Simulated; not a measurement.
# Tl2S (model cell, started as antifluorite): following an unstable mode

Wanted: the energy along a soft mode of Tl2S (model cell, started as antifluorite) and the structure at the end.

Program: an electronic-structure code. Level of theory: DFT LDA, scalar-relativistic, plane waves, PAW. Results are calculated unless marked as measured.

The structure was built from a prototype and need not be the compound's stable phase.

**1. Starting point**

The structure is cubic, space group Fm-3m (No. 225). Conventional cell: a = 7.029 Å, b = 7.029 Å, c = 7.029 Å, α = 90.00°, β = 90.00°, γ = 90.00°. Nearest to S lie 8 Tl at 3.04 Å. Nearest to Tl lie 4 S at 3.04 Å. Farther neighbours and most contacts between anions are not listed.

**2. Response at finite wavevector**

The cell comes from relaxations at this level that are not shown. Stability and thermal properties need the whole zone. Linear response on a 2×2×2 q mesh gives force constants as far as a supercell of that size would.

The input, input.yaml:

```yaml
crystal:
  lattice:
    - [0.0, 3.5145152509, 3.5145152509]
    - [3.5145152509, 0.0, 3.5145152509]
    - [3.5145152509, 3.5145152509, 0.0]
  atoms:
    - { symbol: S, position: [0.0, 0.0, 0.0] }
    - { symbol: Tl, position: [0.25, 0.25, 0.25] }
    - { symbol: Tl, position: [0.75, 0.75, 0.75] }
kpoints:
  mp_grid: { grid: [8, 8, 8] }
hamiltonian:
  xc: lda
scf:
  occupations: { method: gaussian, width: 0.01 }
output:
  eigenvalues: true
phonons:
  method: dfpt
  qmesh: [2, 2, 2]
  temperatures: { t_max: 1000, t_step: 50 }
  qpath:
    path:
      - [[0.0, 0.0, 0.0], [0.5, 0.0, 0.5], [0.625, 0.25, 0.625]]
      - [[0.375, 0.375, 0.75], [0.0, 0.0, 0.0], [0.5, 0.5, 0.5], [0.5, 0.25, 0.75], [0.5, 0.0, 0.5]]
    npoints: 10
```

On the command line:

```
$ dft run input.yaml --threads 4 --pin off --max-ram 7168MiB --backend cpu --events-out ev --progress --plain --runs-dir out
```

Numbers of over 12 decimals in the logs are rounded to 6 here.

The log of the run:

```text
Warning: phonons: the dynamical matrix that this run interpolates holds no multipole term above the dipole-dipole one, and a site of this crystal is no centre of inversion, so its interpolated transverse optical and acoustic branches and sound speeds can stay off near Gamma, and the density of states and the thermodynamics with them. What a run solves at a wave vector of phonons.qpoints, Gamma apart, where the deck admits one, is free of this, and under fd what a larger phonons.supercell samples
Engine: dft, x86_64-unknown-linux-gnu
Pseudopotentials: kind: paw
Pseudopotential: S, paw, valence charge 6, recommended cutoff 420 eV (normal), S.paw
Pseudopotential: Tl, paw, valence charge 13, recommended cutoff 420 eV (normal), Tl.paw
Functional definition: SPW92
  exchange = slater_x
  correlation = pw_c
Crystal: 3 atoms, lattice volume = 86.821 Å³
Basis set: ecut = 420 eV, 1687 PW (Γ), exchange–correlation on 72×72×72 points (8 copies of the dense FFT grid, shifted against one another)
Bands: 20, of which v1, the nominal top of the filled ones, is band 16 counted from 1 (15 counted from 0)
Symmetry: 48 space group operations
k-points: 29 of 512
Non-local potential: S, projectors of the file, l = 0: 2, l = 1: 2, l = 2: 2
Non-local potential: Tl, projectors of the file, l = 0: 2, l = 1: 2, l = 2: 2, l = 3: 1
PAW form: soft (Blöchl's): semilocal exchange-correlation on the pseudo side does not see the compensation charge
PAW frozen core: S, regenerated for the run's functional, and the local potential with it (the file was generated under x = pbe(κ = 0.804, μ = 0.219515), c = pbe(β = 0.066725))
PAW frozen core: Tl, regenerated for the run's functional, and the local potential with it (the file was generated under x = pbe(κ = 0.804, μ = 0.219515), c = pbe(β = 0.066725))
PAW one-centre angular grid: S, 110 points (default); XC on 64 Gauss nodes
PAW one-centre angular grid: Tl, 590 points (default); XC on 64 Gauss nodes
Initial density: superposition of atomic densities (neutral atoms: chi_scale 0, normalization atom), corrected by the library's trained network
Initial wavefunctions: pseudopotential atomic-orbital guess
Functional: x = slater, c = lda
SCF iter   1: F=—  HF=-23163.174534 eV  |F-HF|=—  |Δ(HF+E_count)|=         —  Δρ=7.33e-3  dr2=8.65e-2  ethr=1.77e-3  ⟨swp⟩=5.8  Hψ=2724  notcnv=0
preconditioner: auto → none  [insulator: Δε(μ)=0.108 eV  Ē_g=11.613 eV  σ=0.010 eV  W_gap=1.00  n_scr=14 (ndim 8)  ℏωp=22.5 eV  f_vac=0.062  D(μ)=0.00/eV (n_scr^D=0)  ε∞_Penn≈4.8]
SCF iter   2: F=—  HF=-23163.158491 eV  |F-HF|=—  |Δ(HF+E_count)|=   1.60e-2  Δρ=4.69e-3  dr2=3.73e-2  ethr=2.70e-4  ⟨swp⟩=2.5  Hψ=1412  notcnv=0
SCF iter   3: F=—  HF=-23163.149155 eV  |F-HF|=—  |Δ(HF+E_count)|=   9.34e-3  Δρ=1.16e-3  dr2=1.08e-3  ethr=1.16e-4  ⟨swp⟩=2.0  Hψ=837  notcnv=0
SCF iter   4: F=—  HF=-23163.148880 eV  |F-HF|=—  |Δ(HF+E_count)|=   2.75e-4  Δρ=4.26e-4  dr2=8.04e-5  ethr=3.38e-6  ⟨swp⟩=1.4  Hψ=599  notcnv=0
SCF iter   5: F=—  HF=-23163.148854 eV  |F-HF|=—  |Δ(HF+E_count)|=   2.57e-5  Δρ=3.56e-5  dr2=5.36e-7  ethr=2.51e-7  ⟨swp⟩=2.2  Hψ=997  notcnv=0
SCF iter   6: F=—  HF=-23163.148856 eV  |F-HF|=—  |Δ(HF+E_count)|=   1.39e-6  Δρ=2.97e-6  dr2=5.44e-9  ethr=1.68e-9  ⟨swp⟩=1.7  Hψ=629  notcnv=0
SCF iter   7: F=—  HF=-23163.148856 eV  |F-HF|=—  |Δ(HF+E_count)|=   1.06e-9  Δρ=6.57e-7  dr2=1.50e-10  ethr=1.70e-11  ⟨swp⟩=2.0  Hψ=1008  notcnv=0
SCF iter   8: F=-23163.148856 eV  HF=-23163.148856 eV  |F-HF|=3.64e-12  |Δ(HF+E_count)|=  2.91e-11  Δρ=4.40e-8  dr2=9.00e-13  ethr=1.00e-12  ⟨swp⟩=5.1  Hψ=2558  notcnv=0
SCF 1 converged in 8 iterations: F = -23163.148856 eV  dr2 = 9.00e-13
  greatest PAW one-centre occupation: 0.964 electrons in one spin orbital (limit 2), on the Tl atom at site 2 (counted from 0), in its partial waves of l = 2
Initial density: read from a saved state, or passed on in memory by an earlier SCF of this step, an earlier step, the calling program or the single point that the run made first
iter 1 solved again at ethr=3.30e-8 eV; its pass at ethr=3.10e-3 eV (dr2=1.05e-5 eV) is discarded
SCF iter   1: F=—  HF=-23163.148859 eV  |F-HF|=—  |Δ(HF+E_count)|=         —  Δρ=4.81e-7  dr2=2.50e-10  ethr=3.30e-8  ⟨swp⟩=3.2  Hψ=4428  notcnv=0
eigensolver tolerance schedule: the retry pair's looser diagonalisation over-reported the residual by 42246.32 of it (diagonalisation noise at 0.82 of the residual, at the tolerance the schedule requests for it); recorded, not acted on — ethr = c·dr2/N_el stays at c = 1.0e-1
preconditioner: auto → none  [insulator: Δε(μ)=0.081 eV  Ē_g=11.674 eV  σ=0.010 eV  W_gap=1.00  n_scr=14 (ndim 8)  ℏωp=22.5 eV  f_vac=0.059  D(μ)=0.00/eV (n_scr^D=0)  ε∞_Penn≈4.7]
[...]
SCF 2 converged in 5 iterations: F = -23163.148856 eV  dr2 = 7.62e-12
k-points: 59 of 512 (irreducible under 8 space group operations, time reversal used)
[...]
eigensolver tolerance schedule: the retry pair's looser diagonalisation over-reported the residual by 226236.95 of it (diagonalisation noise at an unbounded share of the residual, at the tolerance the schedule requests for it); recorded, not acted on — ethr = c·dr2/N_el stays at c = 1.0e-1
preconditioner: auto → none  [insulator: Δε(μ)=0.081 eV  Ē_g=11.674 eV  n_scr=14 (ndim 8)  ℏωp=22.5 eV  f_vac=0.059  ε∞_Penn≈4.7]
[...]
SCF 3 converged in 3 iterations: F = -23163.148856 eV  dr2 = 1.31e-11
NSCF: frozen V_eff on 59 k-points
NSCF: frozen V_eff on 59 k-points
[...]
DFPT response loops at Γ: preconditioner auto → Resta (q_TF=auto, 2.310 Å⁻¹)  ε∞=27.2 (no band partly filled); β = 1.00, the filter's whole step (`scf.mixing.beta` (0.50) is not read by the response loops at its default; to damp them type it under 1.00, their step now; it binds the ground state too); Broyden in place of MSR1
k-points: 349 of 4096 (irreducible under 8 space group operations, time reversal used)
[...]
preconditioner: auto → none  [insulator: Δε(μ)=0.005 eV  Ē_g=11.669 eV  n_scr=14 (ndim 8)  ℏωp=22.5 eV  f_vac=0.059  ε∞_Penn≈4.7]
[...]
SCF iter  99: F=—  HF=-23163.148617 eV  |F-HF|=—  |Δ(HF+E_count)|=   4.47e-6  Δρ=2.07e-4  dr2=9.70e-5  ethr=2.57e-8  ⟨swp⟩=1.0  Hψ=15356  notcnv=0  recentre
SCF iter 100: F=—  HF=-23163.148617 eV  |F-HF|=—  |Δ(HF+E_count)|=   5.71e-7  Δρ=2.04e-4  dr2=9.46e-5  ethr=2.57e-8  ⟨swp⟩=1.0  Hψ=15356  notcnv=0
iter 1 solved again at ethr=2.22e-8 eV; its pass at ethr=3.10e-3 eV (dr2=7.11e-6 eV) is discarded
[...]
NSCF: frozen V_eff on 59 k-points
NSCF: frozen V_eff on 59 k-points
[...]
DFPT response loops at Γ: mixed as the last ones told, above
── the response to a field inside a basis, on 14×14×14 k-points: an SCF that follows is theirs, and a resumed run solves both again ──
Bands: 17, of which v1, the nominal top of the filled ones, is band 16 counted from 1 (15 counted from 0)
k-points: 280 of 2744 (irreducible under 12 space group operations)
Initial density: handed on by an earlier stage of this run
Initial wavefunctions: pseudopotential atomic-orbital guess (no wavefunctions were taken with the density)
Eigensolver: Dense (280 Hₖ)
SCF iter   1: F=—  HF=-23163.146957 eV  |F-HF|=—  |Δ(HF+E_count)|=         —  Δρ=3.11e-4  dr2=2.21e-4  ethr=1.00e-1
preconditioner: auto → none  [insulator: Δε(μ)=0.163 eV  Ē_g=10.127 eV  n_scr=14 (ndim 8)  ℏωp=22.5 eV  f_vac=0.059  ε∞_Penn≈6.0]
SCF iter   2: F=—  HF=-23163.146940 eV  |F-HF|=—  |Δ(HF+E_count)|=   1.64e-5  Δρ=2.73e-4  dr2=1.40e-4  ethr=6.90e-7
SCF iter   3: F=—  HF=-23163.146907 eV  |F-HF|=—  |Δ(HF+E_count)|=   3.34e-5  Δρ=5.06e-5  dr2=2.94e-6  ethr=4.36e-7
SCF iter   4: F=-23163.146907 eV  HF=-23163.146907 eV  |F-HF|=1.58e-8  |Δ(HF+E_count)|=   2.70e-7  Δρ=6.97e-6  dr2=5.66e-8  ethr=9.19e-9
SCF 1 converged in 4 iterations: F = -23163.146907 eV  dr2 = 5.66e-8
  greatest PAW one-centre occupation: 0.964 electrons in one spin orbital (limit 2), on the Tl atom at site 1 (counted from 0), in its partial waves of l = 2
DFPT response loops at Γ: preconditioner auto → Resta (q_TF=auto, 2.310 Å⁻¹)  ε∞=19.2 (no band partly filled); β = 1.00, the filter's whole step (`scf.mixing.beta` (0.50) is not read by the response loops at its default; to damp them type it under 1.00, their step now; it binds the ground state too); Broyden in place of MSR1
NSCF: frozen V_eff on 29 k-points
NSCF: frozen V_eff on 59 k-points
DFPT response loops at q = (0, 0, 0) (fractional): preconditioner auto → Resta (q_TF=auto, 2.310 Å⁻¹)  ε∞=27.2 (no band partly filled); β = 1.00, the filter's whole step (`scf.mixing.beta` (0.50) is not read by the response loops at its default; to damp them type it under 1.00, their step now; it binds the ground state too); Broyden in place of MSR1
NSCF: frozen V_eff on 300 k-points
DFPT response loops at q = (0, 0, -0.5) (fractional): mixed as the last ones told, above
NSCF: frozen V_eff on 190 k-points
DFPT response loops at q = (0, -0.5, -0.5) (fractional): mixed as the last ones told, above
SCF converged after 8 iterations
Free energy (F): -23163.148856 eV
Harris-Foulkes:  -23163.148856 eV  (|F-HF|=3.64e-12)
Internal energy: -23163.148856 eV  (E = F + TS)
E sigma→0 (E₀):  -23163.148856 eV
Fermi energy:    7.514179 eV
--- Per-component energies (eV) ---
  E_band       = -43.601206
  E_kinetic    = 771.079129
  E_local      = -2158.821809  (includes V_loc(G=0)·N_el)
  E_nonlocal   = 673.439873
  E_hartree    = 797.721846
  E_xc         = -554.474410
  E_vxc        = -374.031625  (∫ρ·V_xc dr)
  E_paw        = -20301.997343  (= ΣΔE_a)
  E_vpaw       = -550.710537  (= ΣTr[D̂ρ^β])
  E_aug_tail   = 0.000066  (compensation charges beyond the density's cutoff)
  E_ewald      = -2389.966284
  E_core_change = -0.129924  (= ΣΔE_core)
  E_smearing   = -0.000000  (= −TS)
  E_closure    = -0.000000  (closes the sum)
  Σ components = -23163.148856   (vs F -23163.148856, Δ=0.00e0)
--- Band table (eV; the first three rows and the last of 29) ---
  k-point 0: bands = [... 12 lower, 4.8451, 5.3277, 5.3277, 5.3277, 8.4456, 8.4456, 8.4456, 13.1696]
  k-point 1: bands = [... 12 lower, 4.2617, 5.2317, 5.2317, 5.5048, 8.6517, 8.6517, 9.2235, 12.6149]
  k-point 2: bands = [... 12 lower, 3.1902, 5.0380, 5.0380, 6.2048, 9.0748, 9.0748, 10.2058, 12.2470]
  k-point 28: bands = [... 12 lower, 1.0841, 3.6286, 6.5231, 6.5231, 8.2640, 8.9758, 11.8788, 11.8788]
--- Phonons (Γ-DFPT): 2 representative perturbations + reference (Σ response iterations 6) ---
  ASR residual: 6.152e-5 → 0.000e0 eV/Å²; symmetrization residual: 8.618e-6 eV/Å²
  ASR residual per site (eV/Å²): 2.59e-5 6.15e-5 6.15e-5
  Γ frequencies (cm⁻¹): 0.00 0.00 0.00 65.49 65.49 65.49 140.97 140.97 140.97
  Unit cell's response to a homogeneous field: 3 representative field directions (Σ response iterations 18)
  ε∞ (high-frequency dielectric tensor):
       55.575624     0.000000     0.000000
        0.000000    55.575624    -0.000000
        0.000000    -0.000000    55.575624
  ε⁰ (static dielectric tensor): not given — the deck does not say what the cell's rigid motions are, and on a molecule in a box or a wire the rigid rotations would enter the sum over the modes at Γ. For a crystal or a slab, whose only rigid motions are the translations, set phonons.rigid_motions: translations.
  Born effective charges Z* (e; rows j = field, columns β = displacement):
    site 0:
        -3.74366   -0.00000   -0.00000
         0.00000   -3.74366    0.00000
         0.00000    0.00000   -3.74366
    site 1:
         1.87183    0.00000   -0.00000
        -0.00000    1.87183    0.00000
        -0.00000   -0.00000    1.87183
    site 2:
         1.87183    0.00000    0.00000
        -0.00000    1.87183   -0.00000
         0.00000    0.00000    1.87183
  Z* charge neutrality: 4.384e-2 e pre-enforcement
  solved inside a basis spanned on the 8×8×8 k-mesh, on 14×14×14 k-points, which do not settle them: ε∞ is read to err by 1.5e3, Z* by 1.0e2 e; Z* is corrected for what the basis lacks
  optical modes at Γ without the LO–TO term, one row a degenerate level:
      ω (cm⁻¹)  modes    IR ((D/Å)²/amu)
         65.49      3             0.0000
        140.97      3            32.6292
  optical modes at Γ + LO–TO along q̂ = [1.0000, 0.0000, 0.0000]:
      ω (cm⁻¹)  modes    IR ((D/Å)²/amu)
         65.49      3             0.0000
        140.97      2            21.7528
        157.10      1            10.8764
  optical modes at Γ + LO–TO along q̂ = [0.0000, 1.0000, 0.0000]:
      ω (cm⁻¹)  modes    IR ((D/Å)²/amu)
         65.49      3             0.0000
        140.97      2            21.7528
        157.10      1            10.8764
  optical modes at Γ + LO–TO along q̂ = [0.0000, 0.0000, 1.0000]:
      ω (cm⁻¹)  modes    IR ((D/Å)²/amu)
         65.49      3             0.0000
        140.97      2            21.7528
        157.10      1            10.8764
--- Phonons (arbitrary-q DFPT): 3 irreducible q on the 2×2×2 mesh ---
  q = [0.0000, 0.0000, 0.0000] (star 1, of the zone-centre solve; hermiticity 7.93e-6, symmetrization 4.41e-12): -0.00 -0.00 0.00 65.49 65.49 65.49 140.97 140.97 140.97
  q = [0.0000, 0.0000, -0.5000] (star 4, 2 solved perturbations on 150 of 512 k-point pairs; hermiticity 1.06e-5, symmetrization 3.66e-12): 20.49 20.49 52.93 54.65 54.65 65.83 109.82 128.63 128.63
  q = [0.0000, -0.5000, -0.5000] (star 3, 4 solved perturbations in 308 linear systems a pass and spin channel, the states on 95 of 512 k-point pairs; hermiticity 6.33e-6, symmetrization 3.07e-13): -63.76 -63.76 35.32 38.23 38.23 74.55 97.35 97.35 167.32
  sum rule: each row above includes the acoustic sum rule's correction from the zone centre's row sums; it moved no ω² by more than (0.47 cm⁻¹)²
  mesh force constants: q→R imaginary residual 3.76e-17; ASR residual 6.152e-5 → 0.000e0 eV/Å²; symmetrization residual 2.665e-15 eV/Å²
  interpolated dispersion: 63 rows × 9 modes
  density of states and harmonic sums: on the 16×16×16 q-mesh, interpolated from the force constants of a 2×2×2 supercell (with the dipole–dipole term)
  largest difference from the sums on the solved wave vectors: F 2.74e-2 eV, S 3.21e-5 and C_V 5.79e-6 eV/K
  zero-point energy: 0.037099 eV/cell   skipped modes (ω ≤ 0): 157, of them read as no rigid motion or as one in doubt: 154 (1.069e0 modes/cell left out, lowest -63.76 cm⁻¹)   left out of the sums: 1.19e-1 of the cell's modes: C_V's classical limit lies that fraction below 3 k_B per atom; for a crystal, a wire or a layer, F and S can be off by more, and a phonons.interpolated_qmesh denser along its periods is the remedy for the sampling
```

It took 4.7 min on 4 threads of AMD EPYC 7R43, shared host; peak memory 1.2 GiB; 14 min of CPU time.

In the SCF lines HF is the Harris–Foulkes energy and dr2 the Hartree energy of the density residual, in eV; the loop may stop once dr2 is under the threshold and the program's other checks hold. Hψ counts applications of the Hamiltonian.

Numbers from this step:

```yaml
gap_on_the_k_mesh: 0.08124 eV
volume_per_atom: 28.94 Å³
sum_rule_residual_before_enforcement: 6.15e-5 eV/Å²
miss_of_the_charge_sum_rule: 0.04384 e
estimated_error_of_the_dielectric_tensor: 1513
estimated_error_of_the_born_charges: 103.8 e
lowest_frequency_on_the_path: -63.76 cm⁻¹
point_group: m-3m
highest_frequency_on_the_path_or_at_a_solved_wavevector: 167.3 cm⁻¹
highest_optical_mode_at_the_zone_centre_no_lo_to_term: 141.0 cm⁻¹
lowest_optical_zone_centre_mode: 65.49 cm⁻¹
mean_high_frequency_dielectric_constant: 55.58
largest_born_charge_third_of_the_trace: -3.744 e
top_of_the_zone_centre_spectrum_with_the_field: 157.1 cm⁻¹
lowest_mode_on_the_q_mesh_acoustic_modes_at_gamma_apart: -63.76 cm⁻¹
```

Frequencies (cm⁻¹) solved at each irreducible wavevector; negative means imaginary. Frequencies by wavevector, by row:

```tsv
q in reciprocal lattice units	star	mode 1	mode 2	mode 3	mode 4	mode 5	mode 6	mode 7	mode 8	mode 9
0 0 0	1	0	0	0	65.5	65.5	65.5	141	141	141
0 0 -0.5	4	20.5	20.5	52.9	54.6	54.6	65.8	109.8	128.6	128.6
0 -0.5 -0.5	3	-63.8	-63.8	35.3	38.2	38.2	74.5	97.3	97.3	167.3
```

Interpolated from a 2×2×2 q mesh, with the LO-TO term (at Γ the limit along the path; where Γ stands inside the path, tables give the limit on arrival). The phonon branches at the labelled points (cm⁻¹):

```tsv
point	branch 1	branch 2	branch 3	branch 4	branch 5	branch 6	branch 7	branch 8	branch 9
Γ	0	0	0	66	66	66	141	141	157
halfway	-24	-24	52	53	56	56	116	116	164
X	-64	-64	35	38	38	74	97	97	167
halfway	-57	-56	35	40	40	74	97	99	162
U	-40	-25	36	41	43	72	98	106	147
jump to K	-40	-25	36	41	43	72	98	106	147
halfway	-7	22	48	53	58	62	121	136	136
Γ	0	0	0	66	66	66	141	141	157
halfway	15	15	39	60	61	61	135	135	138
L	20	20	53	55	55	66	110	129	129
halfway	-20	31	42	50	50	69	103	124	128
W	-57	35	40	41	41	73	97	126	126
halfway	-60	-37	35	39	42	74	97	102	156
X	-64	-64	35	38	38	74	97	97	167
```

The phonon branches as a text plot (rows in cm⁻¹):

```
    162 |  *************                                      ***
    153 |**             **        *********                  *
    143 |**               *      ********* *                *
    134 |  **              *   ** ***     *******          *
    124 |    **             ******            *  ***********
    114 |      *           ****                ****
    105 |       **      *****                      *****    ***
     95 |         *********                             *********
     85 |
     76 |           *******                              ********
     66 |****    ***       **** ************    *********
     57 |   *****            *******        **********
     47 |    ** **        *******            *     ******* ***
     37 |   *     **********     *          *          **********
     28 |                  *****  **      **       ****
     18 |  *                 ** *****    *  *********       *
      8 | *                 *  *    **  ****
     -1 |**                          ****            *
    -11 |  **                   *****
    -20 |    ***           *                          *      *
    -30 |       *        **                            *
    -40 |                **                             *
    -49 |        *      *                                     *
    -59 |         ******                                 ********
         Γ           X  U|K            Γ         L        W     X
```

Symmetry leaves 3 wavevectors to solve. The lowest mode among them, the acoustic zeros apart, lies at q = (0, -0.5, -0.5) and is imaginary, 63.8i cm⁻¹, so the energy falls along it.

[end of part 1 of 2]

[Logs are printed without paths, hosts, clocks, repeated set-up lines and the standing remarks that a program may print on its own settings, such as how far it seeks lower states.]

[Hosts, paths, dates, database ids (printed as entryN), source tags and the programs' standing remarks are cut or masked in the printed files.]
